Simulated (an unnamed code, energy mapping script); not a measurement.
# GdSe in the rock-salt structure: J from the energies of magnetic orders, part 3 of 3

Wanted: the magnetic order of GdSe in the rock-salt structure, its couplings and an estimate of its ordering temperature, by LDA+U (7.2 eV).

LDA with U = 7.2 eV on Gd f, atomic projectors, cutoff 650 eV, atomic projectors; plane waves, collinear spin, no spin–orbit coupling.

So far. Step 10 (Order 8: uncompensated ++−, cell D of 6 atoms): The run ends ferrimagnetic, 8.03 meV a magnetic atom below the parallel order of its cell (energies taken at zero occupation width, not the printed F). Step 11 (Run 9 (parallel; cell E, 6 atoms)): The run ends ferromagnetic. For each magnetic atom its energy differs from the parallel run of the first cell by -1.47 meV, an error that one common reference would have brought in.

### Step 12. Run 10 (uncompensated ++−; cell E, 6 atoms)

This order reverses 5.33 of the 12 neighbours at 4.13 Å, 1.33 of the 6 neighbours at 5.85 Å and 16 of the 24 neighbours at 7.16 Å, counted for an average magnetic atom.

Contents of input.yaml:

```yaml
crystal:
  lattice:
    - [0.0, 2.923153788, 2.923153788]
    - [0.0, 2.923153788, -2.923153788]
    - [-8.769461364, -2.923153788, 0.0]
  atoms:
    - { symbol: Gd, position: [0.0, 0.0, 0.0], spin: 7.0 }
    - { symbol: Gd, position: [0.333333333, 0.333333333, 0.666666667], spin: 7.0 }
    - { symbol: Gd, position: [0.666666667, 0.666666667, 0.333333333], spin: -7.0 }
    - { symbol: Se, position: [0.833333333, 0.833333333, 0.666666667] }
    - { symbol: Se, position: [0.166666667, 0.166666667, 0.333333333] }
    - { symbol: Se, position: [0.5, 0.5, 0.0] }
magnetization:
  spin_polarized: true
kpoints:
  mp_grid: { grid: [9, 9, 9] }
hamiltonian:
  xc: lda
  hubbard:
    sites:
      - { species: Gd, l: f, u_eff: 7.2 }
      - { site: 0, l: f, u_eff: 7.2, starting_ns: [{ spin: up, occupation_matrix: gd1_major }, { spin: down, occupation_matrix: gd1_minor }] }
      - { site: 1, l: f, u_eff: 7.2, starting_ns: [{ spin: up, occupation_matrix: gd1_major }, { spin: down, occupation_matrix: gd1_minor }] }
      - { site: 2, l: f, u_eff: 7.2, starting_ns: [{ spin: up, occupation_matrix: gd1_minor }, { spin: down, occupation_matrix: gd1_major }] }
    projectors: atomic
    occupation_matrices:
      gd1_major:
        matrix:
          - [0.999, 0.0, 0.0, 0.0, 0.0, 0.0, 0.0]
          - [0.0, 0.999, 0.0, 0.0, 0.0, 0.0, 0.0]
          - [0.0, 0.0, 0.999, 0.0, 0.0, 0.0, 0.0]
          - [0.0, 0.0, 0.0, 0.999, 0.0, 0.0, 0.0]
          - [0.0, 0.0, 0.0, 0.0, 0.999, 0.0, 0.0]
          - [0.0, 0.0, 0.0, 0.0, 0.0, 0.999, 0.0]
          - [0.0, 0.0, 0.0, 0.0, 0.0, 0.0, 0.999]
      gd1_minor:
        matrix:
          - [0.007, 0.0, 0.0, 0.0, 0.0, 0.0, 0.0]
          - [0.0, 0.005, 0.0, 0.0, 0.0, -0.002, 0.0]
          - [0.0, 0.0, 0.005, 0.0, 0.0, 0.0, 0.002]
          - [0.0, 0.0, 0.0, 0.003, 0.0, 0.0, 0.0]
          - [0.0, 0.0, 0.0, 0.0, 0.001, 0.0, 0.0]
          - [0.0, -0.002, 0.0, 0.0, 0.0, 0.006, 0.0]
          - [0.0, 0.0, 0.002, 0.0, 0.0, 0.0, 0.006]
scf:
  occupations: { method: fermi_dirac, width: 0.05 }
output:
  eigenvalues: true
basis:
  ecutwfc: 650.0
```

Command:

```bash
$ dft run input.yaml --threads 4 --pin off --max-ram 8192MiB --backend cpu --events-out ev --progress --plain --runs-dir out
```

Numbers of over 12 decimals in the logs are rounded to 6 here.

The program printed:

```text
[...]
Crystal: 6 atoms, lattice volume = 149.867 Å³
Basis set: ecut = 650 eV, 5645 PW (Γ)
Bands: 74, of which v1, the nominal top of the filled ones, is band 51 counted from 1 (50 counted from 0)
Symmetry: 8 space group operations
k-points: 125 of 729
[...]
Starting moments: Σ|m| = 21 μB on 3 of 6 sites
[...]
k-point 1 ↑: bands = [... 47 lower, 10.0569, 10.0985, 10.0985, 10.6157, 10.7803, 10.7803, 11.5748, 12.0002, ... 19 higher]
  k-point 2 ↑: bands = [... 47 lower, 10.0542, 10.1457, 10.1457, 10.1492, 10.6856, 10.6856, 11.4968, 12.1532, ... 19 higher]
  k-point 124 ↓: bands = [... 47 lower, 12.9259, 13.5816, 15.3364, 15.4927, 15.6433, 15.8595, 15.8944, 15.9025, ... 19 higher]
Occupation matrices written to <dir>
[key lines of the parts left out:]
SCF converged after 14 iterations
Magnetization: 7.2518 μB (54.6259 up, 47.3741 down)
Free energy (F): -43540.673138 eV
Fermi energy:    13.623981 eV
```

It took 94 s on 4 threads of Arm Neoverse V2, shared host; peak memory 4 GiB; 6.1 min of CPU time.

The run ends ferrimagnetic, 3.88 meV a magnetic atom below the parallel order of its cell (energies taken at zero occupation width, not the printed F).

### Step 13. The fit

Each energy difference is a sum of couplings weighted by the pairs that the order reverses. A few near shells are fitted to the differences by least squares. Energies are those extrapolated to zero occupation width, not the free energies F.

Energies from the parallel order of the same cell:

```
                      order  atoms  energy (meV a magnetic atom)  moments (μB)  moments kept as typed  opposed neighbours at 4.13, 5.85, 7.16 Å
         parallel in cell A      4                          0.00          7.09                    yes                                   0, 0, 0
   compensated +− in cell A      4                         -1.74          7.09                    yes                                  8, 0, 16
         parallel in cell B      4                          0.00          7.10                    yes                                   0, 0, 0
   compensated +− in cell B      4                        -16.13          7.13                    yes                                  6, 6, 12
         parallel in cell C      6                          0.00          7.10                    yes                                   0, 0, 0
uncompensated ++− in cell C      6                         -5.01          7.11                    yes                                  4, 4, 12
         parallel in cell D      6                          0.00          7.09                    yes                                   0, 0, 0
uncompensated ++− in cell D      6                         -8.03  7.11 to 7.12                    yes                             6.67, 2.67, 8
         parallel in cell E      6                          0.00          7.09                    yes                                   0, 0, 0
uncompensated ++− in cell E      6                         -3.88          7.10                    yes                            5.33, 1.33, 16
```

Couplings from the energies, with E = −Σ J e·e over ordered pairs:

```
 pair  distance (Å)  neighbours  J (meV)
Gd–Gd          4.13          12   -0.439
Gd–Gd          5.85           6    -1.04
Gd–Gd          7.16          24    0.157
```

Adding the shell at 8.27 Å gives -0.47, -1.1, 0.15 and 0.11 meV.

Limits of this fit: it misses the energies by up to 3.1 meV, so no temperature is drawn; the parallel runs differ by 2.2 meV between cells, so mesh or basis is not converged.

### Step 14. What came out

| Property | Result |
| --- | --- |
| lowest order tried | compensated +− in cell B |
| largest fitted value, Gd–Gd at 5.85 Å | -1.04 meV |

In words: Of the orders tried, GdSe in the rock-salt structure prefers the order “compensated +− in cell B” under LDA+U (7.2 eV), with 6 of 12 neighbours at 4.13 Å, 6 of 6 neighbours at 5.85 Å and 12 of 24 neighbours at 7.16 Å opposed. The largest fitted coupling is the Gd–Gd pair at 5.85 Å, antiferromagnetic at -1.0 meV, across a ligand at about 180°. The orders also reverse pairs at 8.27 Å, which are not fitted, so the fitted values hold their part too. With 5 differences for 3 couplings the fit misses by 3.1 meV at most, which is not small: farther shells, terms beyond the Heisenberg form or the mesh can cause that. In the fitted orders moments change by up to 0.47 % against the parallel run of the same cell, so their size stays put. Every order is gapless on its mesh at this level. In a metal exchange reaches farther, and a short model of fixed moments is less apt; where the compound is in fact an insulator, these couplings come from a wrongly metallic state. The fit is in doubt: the parallel runs differ by 2.2 meV between cells, so mesh or basis is not converged. The couplings are then rough, the small ones most of all. The cell was built from a prototype and relaxed; a distortion that needs a larger cell, or another structure that the compound may prefer, is not captured.

[Logs and program files are shortened in this print: banners, set-up blocks, solver, clock and traceback lines can be left out without a mark of their own.]

[Logs are printed without paths, hosts, clocks, repeated set-up lines and the standing remarks that a program may print on its own settings, such as how far it seeks lower states.]

[Hosts, paths, dates, database ids (printed as entryN), source tags and the programs' standing remarks are cut or masked in the printed files.]

[Where a cell is said to come from a database of computed structures, the database is the Materials Project.]
